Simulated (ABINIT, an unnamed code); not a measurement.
# Tl2Te (Fm-3m): response to strain, field and displacements

How stiff is Tl2Te (Fm-3m), and how do its ions respond?

Main program and level: ABINIT 10.8.3; DFT LDA, scalar-relativistic, plane waves, HGH norm-conserving pseudopotentials.

The structure was built from a prototype and need not be the compound's stable phase.

**1. The structure**

Symmetry: Fm-3m, No. 225, cubic system. Conventional cell: a = 7.538 Å, b = 7.538 Å, c = 7.538 Å, α = 90.00°, β = 90.00°, γ = 90.00°. Te has 8 Tl at 3.26 Å nearest. Tl has 4 Te at 3.26 Å nearest. Farther neighbours and most contacts between anions are not listed.

**2. Relaxing the cell and atoms**

The harmonic expansion needs vanishing forces, and a free crystal bears no stress, so cell and atoms are brought to rest. Stress is more sensitive to the basis than forces are: the last 3 Ha under the cutoff are smoothed with ecutsm.

The starting cell comes from a relaxation made beforehand in the unnamed code (LDA, PseudoDojo NC).

Input file relax.abi:

```
# relaxation
ionmov 2
optcell 2
dilatmx 1.08
ntime 40
tolmxf 1.0d-05
tolvrs 1.0d-14
prtwf 0
prtden 0
chksymtnons 0

# basis, mesh and filling
ecut 26.0
ecutsm 3.0
ixc 7
ngkpt 8 8 8
nshiftk 1
shiftk 0.0 0.0 0.0
istwfk *1
occopt 1
nband 6
nstep 100
diemac 9.0
prtebands 0
prtgsr 0
useylm 1

# cell and atoms
acell 10.07295492 10.07295492 10.07295492
rprim 
    0.0 0.7071067812 0.7071067812
    0.7071067812 0.0 0.7071067812
    0.7071067812 0.7071067812 0.0
ntypat 2
znucl 52 81
natom 3
typat 1 2 2
xred 
    0.0 0.0 0.0
    0.25 0.25 0.25
    0.75 0.75 0.75
pp_dirpath "./pseudo"
pseudos "Te.hgh, Tl.hgh"
```

Command:

```sh
$ OMP_NUM_THREADS=1 mpirun -n 4 abinit relax.abi > relax.log
```

Numbers of over 12 decimals in the logs are rounded to 6 here.

relax.abo, the main output file:

```text
[banners, grids, parts of the stress and lines that vanish by symmetry left out]
- input  file    -> relax.abi
- output file    -> relax.abo
- root for input  files -> relaxi
[...]
Symmetries : space group Fm -3 m (#225); Bravais cF (face-center cubic)
[...]
mpw =        5795          nfft =      125000          nkpt =          29
[...]
== DATASET  1 ==================================================================
[...]
cutoff_energies: {ecut:  26.0, pawecutdg:  -1.0, }
[...]
Exchange-correlation functional for the present dataset will be:
  LDA: Perdew-Wang 92 LSD fit to Ceperley-Alder data - ixc=7
[...]
ETOT  1  -12.546897910902    -1.255E+01 5.245E-02 2.543E+02
 ETOT  2  -12.589297548383    -4.240E-02 9.580E-04 4.945E+01
 ETOT  3  -12.594038948909    -4.741E-03 2.270E-04 3.459E+00
 ETOT  4  -12.594205929357    -1.670E-04 1.708E-05 1.687E-01
 ETOT  5  -12.594215419538    -9.490E-06 8.617E-06 2.639E-03
[...]
At SCF step   25       vres2   =  1.64E-15 < tolvrs=  1.00E-14 =>converged.
[...]
sigma(1 1)=  4.11961512E-05  sigma(3 2)=  0.00000000E+00
  sigma(2 2)=  4.11961512E-05  sigma(3 1)=  0.00000000E+00
  sigma(3 3)=  4.11961512E-05  sigma(2 1)=  0.00000000E+00
[...]
convergence: {deltae: -1.563E-13, res2:  1.640E-15, residm:  2.865E-16, diffor: null, }
etotal    :  -1.25942167E+01
[...]
ETOT  1  -12.594309249057    -1.259E+01 4.228E-04 1.394E-01
[...]
At SCF step   10       vres2   =  1.69E-15 < tolvrs=  1.00E-14 =>converged.
[...]
sigma(1 1)=  3.84407063E-05  sigma(3 2)=  0.00000000E+00
  sigma(2 2)=  3.84407063E-05  sigma(3 1)=  0.00000000E+00
  sigma(3 3)=  3.84407063E-05  sigma(2 1)=  0.00000000E+00
[...]
convergence: {deltae: -2.309E-13, res2:  1.687E-15, residm:  4.175E-16, diffor: null, }
etotal    :  -1.25943233E+01
[...]
ETOT  1  -12.592837480381    -1.259E+01 1.221E-03 2.213E+01
[...]
At SCF step   12       vres2   =  2.36E-15 < tolvrs=  1.00E-14 =>converged.
[...]
sigma(1 1)= -3.48211572E-06  sigma(3 2)=  0.00000000E+00
  sigma(2 2)= -3.48211572E-06  sigma(3 1)=  0.00000000E+00
  sigma(3 3)= -3.48211572E-06  sigma(2 1)=  0.00000000E+00
[...]
convergence: {deltae: -2.593E-13, res2:  2.358E-15, residm:  2.088E-16, diffor: null, }
etotal    :  -1.25949656E+01
[...]
ETOT  1  -12.594955808105    -1.259E+01 3.499E-09 1.452E-01
[...]
At SCF step   10       vres2   =  6.62E-16 < tolvrs=  1.00E-14 =>converged.
[...]
sigma(1 1)=  2.45114967E-07  sigma(3 2)=  0.00000000E+00
  sigma(2 2)=  2.45114967E-07  sigma(3 1)=  0.00000000E+00
  sigma(3 3)=  2.45114967E-07  sigma(2 1)=  0.00000000E+00
[...]
convergence: {deltae:  2.895E-13, res2:  6.617E-16, residm:  1.469E-16, diffor: null, }
etotal    :  -1.25949699E+01
[...]
ETOT  1  -12.594969893375    -1.259E+01 2.002E-11 6.307E-04
[...]
ETOT  7  -12.594969954668    -2.522E-13 1.106E-15 7.366E-14
 ETOT  8  -12.594969954668     3.908E-14 6.830E-17 1.379E-15
 At SCF step    8       vres2   =  1.38E-15 < tolvrs=  1.00E-14 =>converged.
[...]
sigma(1 1)=  1.35139119E-09  sigma(3 2)=  0.00000000E+00
  sigma(2 2)=  1.35139119E-09  sigma(3 1)=  0.00000000E+00
  sigma(3 3)=  1.35139119E-09  sigma(2 1)=  0.00000000E+00
[...]
convergence: {deltae:  3.908E-14, res2:  1.379E-15, residm:  6.830E-17, diffor: null, }
etotal    :  -1.25949700E+01
[...]
At Broyd/MD step   5, gradients are converged :
[...]
sigma(1 1)=  1.35139119E-09  sigma(3 2)=  0.00000000E+00
  sigma(2 2)=  1.35139119E-09  sigma(3 1)=  0.00000000E+00
  sigma(3 3)=  1.35139119E-09  sigma(2 1)=  0.00000000E+00
[...]
- sigma(1 1)=  3.97593014E-05  sigma(3 2)=  0.00000000E+00
- sigma(2 2)=  3.97593014E-05  sigma(3 1)=  0.00000000E+00
- sigma(3 3)=  3.97593014E-05  sigma(2 1)=  0.00000000E+00
[...]
fcart     -0.0000000000E+00 -0.0000000000E+00 -0.0000000000E+00
           strten      1.3513911869E-09  1.3513911871E-09  1.3513911873E-09
================================================================================

[key lines of the parts left out:]
pressure_GPa:  -3.9759E-05
Total energy (etotal) [Ha]= -1.25949699546682E+01
```

The job ended after 86 s (4 MPI ranks of Intel Xeon at 2.70GHz, shared host; 5.7 min of CPU time).

The steps of the relaxation:

```tsv
step	energy less that of the first step (eV)	largest force (eV/Å)	volume (Å³)
1	0.0000	0.0000	107.09
2	-0.0029	0.0000	106.70
3	-0.0204	0.0000	101.55
4	-0.0205	0.0000	101.95
5	-0.0205	0.0000	101.92
```

```tsv
conventional cell, symmetrised	before	after	change
a (Å)	7.538	7.415	-1.6 %
b (Å)	7.538	7.415	-1.6 %
c (Å)	7.538	7.415	-1.6 %
volume (Å³/atom)	35.70	33.97	-4.8 %
```

The relaxed structure:

```
Te Tl
1.0
     0.00000    3.70749    3.70749
     3.70749    0.00000    3.70749
     3.70749    3.70749    0.00000
Te Tl
1 2
Direct
  0.00000 0.00000 0.00000
  0.25000 0.25000 0.25000
  0.75000 0.75000 0.75000
```

Numbers from this step:

| Quantity | Value |
| --- | --- |
| volume per atom | 33.97 Å³ |
| pressure | -3.98e-5 GPa |

The volume changes by -4.8 % from the cell with which this run began.

**3. Ground state**

First-order wavefunctions inherit every error of the ground state, hence the very tight tolvrs. The mesh is shifted off Γ, since shifted meshes converge sums over the zone faster. ecutsm smooths the kinetic energy at the cutoff, which the strain response needs since the basis changes with the cell.

Input file gs.abi:

```
# ground state
tolvrs 1.0d-16
prtden 1
prtwf 1

# basis, mesh and filling
ecut 26.0
ecutsm 3.0
ixc 7
ngkpt 6 6 6
nshiftk 4
shiftk 
    0.5 0.5 0.5
    0.5 0.0 0.0
    0.0 0.5 0.0
    0.0 0.0 0.5
istwfk *1
occopt 1
nband 6
nstep 100
diemac 9.0
prtebands 0
prtgsr 0
useylm 1

# cell and atoms
acell 9.90817178 9.90817178 9.90817178
rprim 
    0.0 0.7071067812 0.7071067812
    0.7071067812 0.0 0.7071067812
    0.7071067812 0.7071067812 0.0
ntypat 2
znucl 52 81
natom 3
typat 1 2 2
xred 
    0.0 0.0 0.0
    0.25 0.25 0.25
    0.75 0.75 0.75
pp_dirpath "./pseudo"
pseudos "Te.hgh, Tl.hgh"
```

Command:

```sh
$ OMP_NUM_THREADS=1 mpirun -n 4 abinit gs.abi > gs.log
```

gs.abo, the main output file:

```text
[banners, grids, parts of the stress and lines that vanish by symmetry left out]
- input  file    -> gs.abi
- output file    -> gs.abo
- root for input  files -> gsi
[...]
Symmetries : space group Fm -3 m (#225); Bravais cF (face-center cubic)
[...]
mpw =        4380          nfft =      110592          nkpt =          28
[...]
== DATASET  1 ==================================================================
[...]
cutoff_energies: {ecut:  26.0, pawecutdg:  -1.0, }
[...]
Exchange-correlation functional for the present dataset will be:
  LDA: Perdew-Wang 92 LSD fit to Ceperley-Alder data - ixc=7
[...]
ETOT  1  -12.543945373672    -1.254E+01 4.793E-02 2.498E+02
 ETOT  2  -12.589159817405    -4.521E-02 8.828E-05 5.230E+01
 ETOT  3  -12.594739754317    -5.580E-03 1.142E-04 3.216E+00
 ETOT  4  -12.594918317670    -1.786E-04 2.757E-05 1.428E-01
 ETOT  5  -12.594930313074    -1.200E-05 2.504E-06 1.054E-02
[...]
ETOT 21  -12.594932957310    -1.403E-13 2.002E-18 1.980E-16
 ETOT 22  -12.594932957310     1.670E-13 2.038E-18 1.541E-17
 At SCF step   22       vres2   =  1.54E-17 < tolvrs=  1.00E-16 =>converged.
[...]
sigma(1 1)=  2.38481135E-06  sigma(3 2)=  0.00000000E+00
  sigma(2 2)=  2.38481135E-06  sigma(3 1)=  0.00000000E+00
  sigma(3 3)=  2.38481135E-06  sigma(2 1)=  0.00000000E+00
[...]
convergence: {deltae:  1.670E-13, res2:  1.541E-17, residm:  2.038E-18, diffor: null, }
etotal    :  -1.25949330E+01
[...]
sigma(1 1)=  2.38481135E-06  sigma(3 2)=  0.00000000E+00
  sigma(2 2)=  2.38481135E-06  sigma(3 1)=  0.00000000E+00
  sigma(3 3)=  2.38481135E-06  sigma(2 1)=  0.00000000E+00
[...]
- sigma(1 1)=  7.01635722E-02  sigma(3 2)=  0.00000000E+00
- sigma(2 2)=  7.01635722E-02  sigma(3 1)=  0.00000000E+00
- sigma(3 3)=  7.01635722E-02  sigma(2 1)=  0.00000000E+00
[...]
fcart     -0.0000000000E+00 -0.0000000000E+00 -0.0000000000E+00
           strten      2.3848113474E-06  2.3848113474E-06  2.3848113474E-06
================================================================================

[key lines of the parts left out:]
pressure_GPa:  -7.0164E-02
```

The job ended after 27 s (4 MPI ranks).

Read from the output:

| Item | Value |
| --- | --- |
| pressure | -0.07016 GPa |

The cell stands at -0.070 GPa, close enough for phonons.

**4. Empty bands**

Empty bands on the ground state's density check that the gap assumed so far is there in this cell.

Input file gap.abi:

```
# empty bands on the ground state's density
iscf -2
getden_filepath "gso_DEN"
tolwfr 1.0d-12
nbdbuf 2
prtwf 0

# basis, mesh and filling
ecut 26.0
ecutsm 3.0
ixc 7
ngkpt 8 8 8
nshiftk 1
shiftk 0.0 0.0 0.0
istwfk *1
occopt 1
nband 10
nstep 100
diemac 9.0
prtebands 0
prtgsr 0
useylm 1

# cell and atoms
acell 9.90817178 9.90817178 9.90817178
rprim 
    0.0 0.7071067812 0.7071067812
    0.7071067812 0.0 0.7071067812
    0.7071067812 0.7071067812 0.0
ntypat 2
znucl 52 81
natom 3
typat 1 2 2
xred 
    0.0 0.0 0.0
    0.25 0.25 0.25
    0.75 0.75 0.75
pp_dirpath "./pseudo"
pseudos "Te.hgh, Tl.hgh"
```

Command:

```sh
$ OMP_NUM_THREADS=1 mpirun -n 4 abinit gap.abi > gap.log
```

gap.abo, the main output file:

```text
[banners, grids, parts of the stress and lines that vanish by symmetry left out]
- input  file    -> gap.abi
- output file    -> gap.abo
- root for input  files -> gapi
[...]
Symmetries : space group Fm -3 m (#225); Bravais cF (face-center cubic)
[...]
mpw =        4380          nfft =      110592          nkpt =          29
[...]
== DATASET  1 ==================================================================
[...]
cutoff_energies: {ecut:  26.0, pawecutdg:  -1.0, }
[...]
Exchange-correlation functional for the present dataset will be:
  LDA: Perdew-Wang 92 LSD fit to Ceperley-Alder data - ixc=7
[...]
-outvars: echo values of variables after computation
            acell      9.9081717800E+00  9.9081717800E+00  9.9081717800E+00 Bohr
================================================================================
```

It took 9.9 s on 4 MPI ranks.

Read from the output:

| Property | Result |
| --- | --- |
| gap on the k-mesh | 0.1929 eV |

In this cell the gap on the mesh is 0.19 eV, indirect (smallest direct 0.41 eV), so fixed occupations hold.

**5. Zone-centre response**

The derivative of the wavefunctions by k comes first, since the response to a field is built on it; then the field and the displacements that symmetry doesn't supply are solved at q = 0. Strain perturbations add the elastic tensor; with an inversion centre the piezoelectric one vanishes.

It reads the wavefunctions written in step 3.

Input file dfpt_gamma.abi:

```
ndtset 2

# common to the responses
getwfk_filepath "gso_WFK"
kptopt 2
nqpt 1
qpt 0.0 0.0 0.0
asr 0
chneut 0

# d/dk
rfelfd1 2
rfdir1 1 1 1
iscf1 -3
tolwfr1 1.0d-20

# displacements, field, strain
rfphon2 1
rfatpol2 1 3
rfdir2 1 1 1
rfelfd2 3
getddk2 1
rfstrs2 3
tolvrs2 1.0d-10
prtwf2 0

# basis, mesh and filling
ecut 26.0
ecutsm 3.0
ixc 7
ngkpt 6 6 6
nshiftk 4
shiftk 
    0.5 0.5 0.5
    0.5 0.0 0.0
    0.0 0.5 0.0
    0.0 0.0 0.5
istwfk *1
occopt 1
nband 6
nstep 100
diemac 9.0
prtebands 0
prtgsr 0
useylm 1

# cell and atoms
acell 9.90817178 9.90817178 9.90817178
rprim 
    0.0 0.7071067812 0.7071067812
    0.7071067812 0.0 0.7071067812
    0.7071067812 0.7071067812 0.0
ntypat 2
znucl 52 81
natom 3
typat 1 2 2
xred 
    0.0 0.0 0.0
    0.25 0.25 0.25
    0.75 0.75 0.75
pp_dirpath "./pseudo"
pseudos "Te.hgh, Tl.hgh"
```

Command:

```sh
$ OMP_NUM_THREADS=1 mpirun -n 4 abinit dfpt_gamma.abi > dfpt_gamma.log
```

dfpt_gamma.abo, the main output file:

```text
[banners, grids, parts of the stress and lines that vanish by symmetry left out]
- input  file    -> dfpt_gamma.abi
- output file    -> dfpt_gamma.abo
- root for input  files -> dfpt_gammai
[...]
DATASET    1 : space group Fm -3 m (#225); Bravais cF (face-center cubic)
[...]
nfft =      110592          nkpt =         432
[...]
DATASET    2 : space group Fm -3 m (#225); Bravais cF (face-center cubic)
[...]
nfft =      110592          nkpt =         432
[...]
== DATASET  1 ==================================================================
[...]
cutoff_energies: {ecut:  26.0, pawecutdg:  -1.0, }
[...]
Exchange-correlation functional for the present dataset will be:
  LDA: Perdew-Wang 92 LSD fit to Ceperley-Alder data - ixc=7
[...]
- 81.00000   3.00000     10605                znucl, zion, pspdat
[...]
Perturbation : derivative vs k along direction   1
[...]
-ETOT  1  -8.740097     -8.740E+00 5.436E-01 0.000E+00
 ETOT  2  -8.815711     -7.561E-02 4.043E-02 0.000E+00
 ETOT  3  -8.822783     -7.072E-03 7.647E-03 0.000E+00
 ETOT  4  -8.823821     -1.038E-03 2.043E-03 0.000E+00
 ETOT  5  -8.823993     -1.712E-04 3.482E-04 0.000E+00
[...]
At SCF step   29   max residual=  9.98E-21 < tolwfr=  1.00E-20 =>converged.
[...]
Perturbation : derivative vs k along direction   2
[...]
-ETOT  1  -8.740097     -8.740E+00 5.436E-01 0.000E+00
[...]
At SCF step   29   max residual=  9.98E-21 < tolwfr=  1.00E-20 =>converged.
[...]
Perturbation : derivative vs k along direction   3
[...]
-ETOT  1  -8.740097     -8.740E+00 5.436E-01 0.000E+00
[...]
At SCF step   29   max residual=  9.98E-21 < tolwfr=  1.00E-20 =>converged.
[...]
1        1       7.6664913118   -0.0000000000
     1        2       3.8332456559    0.0000000000
     1        3       3.8332456559   -0.0000000000
     2        1       3.8332456559    0.0000000000
     2        2       7.6664913118    0.0000000000
     2        3       3.8332456559    0.0000000000
     3        1       3.8332456559   -0.0000000000
     3        2       3.8332456559    0.0000000000
     3        3       7.6664913118   -0.0000000000
[...]
== DATASET  2 ==================================================================
[...]
cutoff_energies: {ecut:  26.0, pawecutdg:  -1.0, }
[...]
Exchange-correlation functional for the present dataset will be:
  LDA: Perdew-Wang 92 LSD fit to Ceperley-Alder data - ixc=7
[...]
Perturbation : displacement of atom   1   along direction   1
[...]
-ETOT  1   117.61487652580     -2.445E+02 1.010E+01 5.168E+05
[...]
At SCF step   18       vres2   =  2.68E-11 < tolvrs=  1.00E-10 =>converged.
[...]
Perturbation : displacement of atom   2   along direction   1
[...]
-ETOT  1   9.779743     -4.264E+01 3.808E-01 3.940E+04
[...]
At SCF step   13       vres2   =  1.29E-11 < tolvrs=  1.00E-10 =>converged.
[...]
Perturbation : homogeneous electric field along direction   1
[...]
-ETOT  1  -1193.6094209761     -1.194E+03 1.207E+03 2.630E+05
[...]
At SCF step   21       vres2   =  1.55E-12 < tolvrs=  1.00E-10 =>converged.
[...]
-ETOT  1   3.386496     -9.080E+00 1.987E+00 1.047E+04
[...]
At SCF step   15       vres2   =  6.76E-11 < tolvrs=  1.00E-10 =>converged.
[...]
-ETOT  1   3.386591     -9.080E+00 1.987E+00 1.047E+04
[...]
-ETOT  1   3.387228     -9.079E+00 1.987E+00 1.048E+04
[...]
-ETOT  1  0.947974     -5.743E+00 1.022E+00 3.118E+03
[...]
-ETOT  1  0.947976     -5.743E+00 1.022E+00 3.118E+03
[...]
At SCF step   16       vres2   =  3.72E-11 < tolvrs=  1.00E-10 =>converged.
[...]
-ETOT  1  0.947987     -5.743E+00 1.022E+00 3.118E+03
[...]
ETOT 15  0.237462     -1.298E-11 6.066E-11 3.622E-10
 ETOT 16  0.237462     -3.471E-12 8.938E-12 3.762E-11
 At SCF step   16       vres2   =  3.76E-11 < tolvrs=  1.00E-10 =>converged.
[...]
Dielectric tensor, in cartesian coordinates,
[...]
1    5   1    5        39.6177134398        -0.0000000000
   1    5   2    5        -0.0000000000        -0.0000000000
   1    5   3    5        -0.0000000000        -0.0000000000
   2    5   1    5        -0.0000000000        -0.0000000000
   2    5   2    5        39.6177134398        -0.0000000000
   2    5   3    5        -0.0000000000        -0.0000000000
   3    5   1    5        -0.0000000000        -0.0000000000
   3    5   2    5        -0.0000000000        -0.0000000000
   3    5   3    5        39.6177134398        -0.0000000000
  Effective charges, in cartesian coordinates,
[...]
1    1   1    5        -3.4536695818         0.0000000000
   2    1   1    5         0.0000000000         0.0000000000
   3    1   1    5        -0.0000000000         0.0000000000
   1    2   1    5         1.7951406180         0.0000000000
   2    2   1    5         0.0000000000         0.0000000000
[...]
Effective charges, in cartesian coordinates,
[...]
Rigid-atom elastic tensor , in cartesian coordinates,
[...]
Rigid-atom proper piezoelectric tensor, in cartesian coordinates,
[...]
2    5   2    7         0.0000000000         0.0000000000
   2    5   3    7         0.0000000000         0.0000000000
   3    5   1    6         0.0000000000         0.0000000000
   3    5   2    6         0.0000000000         0.0000000000
   3    5   3    6         0.0000000000         0.0000000000
   3    5   1    7         0.0000000000         0.0000000000
   3    5   2    7         0.0000000000         0.0000000000
   3    5   3    7         0.0000000000         0.0000000000
  Phonon wavevector (reduced coordinates) :  0.00000  0.00000  0.00000
 Phonon energies in Hartree :
[...]
Phonon frequencies in cm-1    :
-  5.347116E-02  5.347240E-02  5.347610E-02  6.019425E+01  6.019425E+01
-  6.019425E+01  8.481922E+01  8.481922E+01  8.481922E+01
  Phonon at Gamma, with non-analyticity in the
[...]
Phonon energies in Hartree :
[...]
Phonon frequencies in cm-1    :
-  5.347116E-02  5.347240E-02  5.939339E-01  6.019425E+01  6.019425E+01
-  6.019425E+01  8.481922E+01  8.481922E+01  9.336681E+01
  Phonon at Gamma, with non-analyticity in the
[...]
Phonon energies in Hartree :
[...]
Phonon frequencies in cm-1    :
-  5.347116E-02  5.347610E-02  5.939336E-01  6.019425E+01  6.019425E+01
-  6.019425E+01  8.481922E+01  8.481922E+01  9.336681E+01
  Phonon at Gamma, with non-analyticity in the
[...]
Phonon energies in Hartree :
[...]
Phonon frequencies in cm-1    :
-  5.347240E-02  5.347610E-02  5.939335E-01  6.019425E+01  6.019425E+01
-  6.019425E+01  8.481922E+01  8.481922E+01  9.336681E+01
[...]
fcart2     0.0000000000E+00  0.0000000000E+00  0.0000000000E+00
           strten2     0.0000000000E+00  0.0000000000E+00  0.0000000000E+00
================================================================================
```

Run time: 28 min. Hardware: 4 MPI ranks.

This step gave:

| Item | Value |
| --- | --- |
| miss of the charge sum rule | 0.1366 e |
| largest acoustic frequency at the zone centre before the sum rule | 0.05 cm⁻¹ |
| highest optical zone-centre mode (no LO-TO term) | 84.82 cm⁻¹ |
| lowest optical zone-centre mode | 60.19 cm⁻¹ |
| mean high-frequency dielectric constant | 39.62 |
| largest Born charge in size (third of the trace) | 3.454 e |

Born charge (rows field, columns displacement), before the sum rule (e), principal values of the symmetric part by kind of site:

```tsv
atom	atoms with these values	low	middle	high	mean
Te1	1	-3.45	-3.45	-3.45	-3.45
Tl2	2	1.80	1.80	1.80	1.80
```

In full for Te1:

```
-3.45  0.00  0.00
 0.00 -3.45  0.00
 0.00  0.00 -3.45
```

High-frequency dielectric tensor:

```
39.62  0.00  0.00
 0.00 39.62  0.00
 0.00  0.00 39.62
```

The acoustic modes at Γ come out as far as 0.1 cm⁻¹ from zero, where they should vanish, a small numerical error; the Born charges miss their sum rule by 0.14 e, too much: mesh or cutoff is short for the field response.

[end of part 1 of 3]

[Host names and launcher messages were left out of these logs when they were recorded.]

[Logs are printed without paths, hosts, clocks, repeated set-up lines and the standing remarks that a program may print on its own settings, such as how far it seeks lower states.]

[Hosts, paths, dates, database ids (printed as entryN), source tags and the programs' standing remarks are cut or masked in the printed files.]
